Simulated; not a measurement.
**What other settings do to the phonons of SnGe (model cell, started as NiAs type)**

Wanted: the effect of changed and faulty phonon settings on SnGe (model cell, started as NiAs type).

Method: DFT PBEsol, scalar-relativistic, plane waves, PAW; PAW set soft_1.

This is a report of a sequence of runs, with most program output left out.

The structure was built from a prototype and need not be the compound's stable phase.

### 1. Set-up

The structure is hexagonal, space group P6_3/mmc (No. 194). The conventional cell has a = 4.115 Å, b = 4.115 Å, c = 6.530 Å, α = 90.00°, β = 90.00°, γ = 120.00°. Ge has 6 Sn at 2.88 Å nearest. Nearest to Sn lie 6 Ge at 2.88 Å. Farther neighbours are not listed.

### 2. Linear response at the zone centre

The cell comes from relaxations at this level that are not shown. The zone centre comes first: it holds the modes that light can see, as far as symmetry allows. No field response is asked, since the mesh shows no gap.

input.yaml reads:

```yaml
crystal:
  lattice:
    - [4.114802511, 0.0, 0.0]
    - [-2.0574012555, 3.5635235061, 0.0]
    - [0.0, 0.0, 6.5301797551]
  atoms:
    - { symbol: Ge, position: [0.0, 0.0, 0.0] }
    - { symbol: Ge, position: [0.0, 0.0, 0.5] }
    - { symbol: Sn, position: [0.3333333333, 0.6666666667, 0.25] }
    - { symbol: Sn, position: [0.6666666667, 0.3333333333, 0.75] }
kpoints:
  mp_grid: { grid: [12, 12, 8] }
hamiltonian:
  xc: pbesol
  pseudopotentials: { kind: paw, paw: { folder: soft_1 }, xc_functional: pbe }
scf:
  occupations: { method: methfessel_paxton, width: 0.2 }
output:
  eigenvalues: true
phonons:
  method: dfpt
```

The run is started by

```
$ dft run input.yaml --threads 4 --pin off --max-ram 10240MiB --backend cpu --events-out ev --progress --plain --runs-dir out
```

The job ended after 1.8 min (4 threads of AMD EPYC 7R13 (Zen 3), shared host; peak memory 3.3 GiB).

Numbers from this step:

| Quantity | Value |
| --- | --- |
| volume per atom | 23.94 Å³ |
| gap on the k-mesh | 0 eV |
| sum-rule residual before enforcement | 9.15e-5 eV/Å² |
| point group | 6/mmm |
| highest optical mode at the zone centre (no LO-TO term) | 146.8 cm⁻¹ |
| lowest optical zone-centre mode | 87.81 cm⁻¹ |

Patterns of degenerate modes are one choice out of their space. Modes at Γ, with each element's share of the kinetic energy:

```csv
mode,frequency (cm⁻¹),symmetry,Ge %,Sn %
1,0.0,acoustic,38,62
2,0.0,acoustic,38,62
3,0.0,acoustic,38,62
4,87.8,E2u,100,0
5,87.8,E2u,100,0
6,100.1,E2g,0,100
7,100.1,E2g,0,100
8,103.2,A2u,62,38
9,115.1,B1g,0,100
10,137.6,B2u,100,0
11,146.8,E1u,62,38
12,146.8,E1u,62,38
```

Displacements in mode 5 (87.8 cm⁻¹), the largest set to 1:
```
Ge1  1.00  0.75  0.00
Ge2 -1.00 -0.75  0.00
Sn3  0.00  0.00  0.00
Sn4  0.00  0.00  0.00
```

Displacements in mode 10 (137.6 cm⁻¹), the largest set to 1:
```
Ge1  0.00  0.00  1.00
Ge2  0.00  0.00 -1.00
Sn3  0.00  0.00  0.00
Sn4  0.00  0.00  0.00
```

Before it was imposed, the acoustic sum rule was missed by 9.2e-5 eV/Å². Small misses are needed for a sound result but don't prove that mesh and cutoff are converged. The lowest optical mode is real, 87.8 cm⁻¹.

### 3. Phonons on a q mesh

Stability and thermal properties need the whole zone. Linear response on a 3×3×2 q mesh gives force constants as far as a supercell of that size would.

Edit input.yaml of step 2 so:

```diff
@@ -21 +21,9 @@
   method: dfpt
+  qmesh: [3, 3, 2]
+  temperatures: { t_max: 1000, t_step: 50 }
+  qpath:
+    path:
+      - [[0.0, 0.0, 0.0], [0.5, 0.0, 0.0], [0.33333333, 0.33333333, 0.0], [0.0, 0.0, 0.0], [0.0, 0.0, 0.5], [0.5, 0.0, 0.5], [0.33333333, 0.33333333, 0.5], [0.0, 0.0, 0.5]]
+      - [[0.5, 0.0, 0.5], [0.5, 0.0, 0.0]]
+      - [[0.33333333, 0.33333333, 0.5], [0.33333333, 0.33333333, 0.0]]
+    npoints: 10
```

Run time: 14 min. Hardware: 4 threads; peak memory 4.7 GiB.

This step gave:

```yaml
sum_rule_residual_before_enforcement: 4.81e-5 eV/Å²
lowest_frequency_on_the_path: 0 cm⁻¹
highest_frequency_on_the_path_or_at_a_solved_wavevector: 159.0 cm⁻¹
mean_frequency: 96.1 cm⁻¹
debye_temperature_second_moment: 194 K
logarithmic_mean_frequency: 85 cm⁻¹
lowest_mode_on_the_q_mesh_acoustic_modes_at_gamma_apart: 24.71 cm⁻¹
zero_point_energy_per_atom: 17.87 meV
heat_capacity_at_300_k: 24.43 J/(mol atoms K)
vibrational_entropy_at_300_k: 47.59 J/(mol atoms K)
```

Frequencies (cm⁻¹) solved at each irreducible wavevector; negative means imaginary. Frequencies by wavevector, by row:

```csv
q in reciprocal lattice units,star,mode 1,mode 2,mode 3,mode 4,mode 10,mode 11,mode 12
0 0 0,1,0,0,0,87.8,137.6,146.8,146.8
0 0 -0.5,1,48.9,48.9,48.9,48.9,121.8,121.8,121.8
0 0.3333 0,6,26.4,40.1,54.6,71.2,141.4,154.1,156
0 0.3333 -0.5,6,29.5,29.5,59.9,59.9,135,147.2,147.2
0.3333 0.3333 0,2,24.7,61.1,61.1,69.4,139.1,139.1,159
0.3333 0.3333 -0.5,2,41.6,41.6,44.1,44.1,137.4,155.1,155.1
```

Symmetry leaves 6 wavevectors to solve. The lowest mode among them, the acoustic zeros apart, lies at q = (0.333, 0.333, 0) and is real, 24.7 cm⁻¹.

### 4. Test: Fermi-Dirac smearing 1 eV

The change under test: Fermi-Dirac smearing 1 eV. Smearing changes how the states near the Fermi level or the gap screen a displacement. Against the base run the input also has a 2×2×2 q mesh and a cap on SCF iterations.

Edit input.yaml of step 3 so:

```diff
@@ -16,3 +16,4 @@
 scf:
-  occupations: { method: methfessel_paxton, width: 0.2 }
+  occupations: { method: fermi_dirac, width: 1.0 }
+  max_iter: 50
 output:
@@ -21,3 +22,3 @@
   method: dfpt
-  qmesh: [3, 3, 2]
+  qmesh: [2, 2, 2]
   temperatures: { t_max: 1000, t_step: 50 }
```

Wall time 5.5 min (4 threads); peak memory 3.5 GiB.

The run was cut off at the time limit after its SCF cycle had converged; no result of it is taken.

The program's message: “Warning:”

The fault put into the input: a smearing of electronvolts.

### 5. Test: Gaussian smearing 0.01 eV

The change under test: Gaussian smearing 0.01 eV. Smearing changes how the states near the Fermi level or the gap screen a displacement. Against the base run the input also has a 2×2×2 q mesh.

Edit input.yaml of step 4 so:

```diff
@@ -16,4 +16,3 @@
 scf:
-  occupations: { method: fermi_dirac, width: 1.0 }
-  max_iter: 50
+  occupations: { method: gaussian, width: 0.01 }
 output:
```

Wall time 5.5 min (4 threads); peak memory 2.7 GiB.

The run was cut off at the time limit after its SCF cycle had converged; no result of it is taken.

The program's message: “Warning:”

### 6. Test: symmetry off

The change under test: symmetry off. The result should not change, only the cost. Against the base run the input also has no q mesh.

input.yaml, the sections that differ from step 5:

```yaml
crystal:
  lattice:
    - [4.114802511, 0.0, 0.0]
    - [-2.0574012555, 3.5635235061, 0.0]
    - [0.0, 0.0, 6.5301797551]
  atoms:
    - { symbol: Ge, position: [0.0, 0.0, 0.0] }
    - { symbol: Ge, position: [0.0, 0.0, 0.5] }
    - { symbol: Sn, position: [0.3333333333, 0.6666666667, 0.25] }
    - { symbol: Sn, position: [0.6666666667, 0.3333333333, 0.75] }
  symmetry: { detect: false }
scf:
  occupations: { method: methfessel_paxton, width: 0.2 }
phonons:
  method: dfpt
# kpoints, hamiltonian, output: as in step 5
```

Elapsed: 5.3 min, on 4 threads; peak memory 5.6 GiB.

The run was cut off at the time limit after its SCF cycle had converged; no result of it is taken.

The program's message: “Warning:”

### 7. Results

```yaml
highest_optical_mode_at_the_zone_centre_no_lo_to_term_base: 147 cm⁻¹
lowest_optical_zone_centre_mode_base: 87.8 cm⁻¹
```

**Reading.** With Fermi-Dirac smearing 1 eV the run was stopped at its time limit after 331 s, which says nothing on the setting. With Gaussian smearing 0.01 eV the run was stopped at its time limit after 331 s, which says nothing on the setting. With symmetry off the run was stopped at its time limit after 315 s, which says nothing on the setting. With no gap, or one that is small against the smearing, the frequencies hang on the k mesh and the smearing, most of all near Kohn anomalies. Spin-orbit coupling is left out, which can matter for the heavy elements here. The PAW files were made for PBE and serve the other functionals too. The starting cell was built on a prototype and not taken from a measurement, so the phase need not exist. These are harmonic frequencies at zero temperature: anharmonic shifts, linewidths and thermal expansion are left out.

[Logs are printed without paths, hosts, clocks, repeated set-up lines and the standing remarks that a program may print on its own settings, such as how far it seeks lower states.]

[Hosts, paths, dates, database ids (printed as entryN), source tags and the programs' standing remarks are cut or masked in the printed files.]
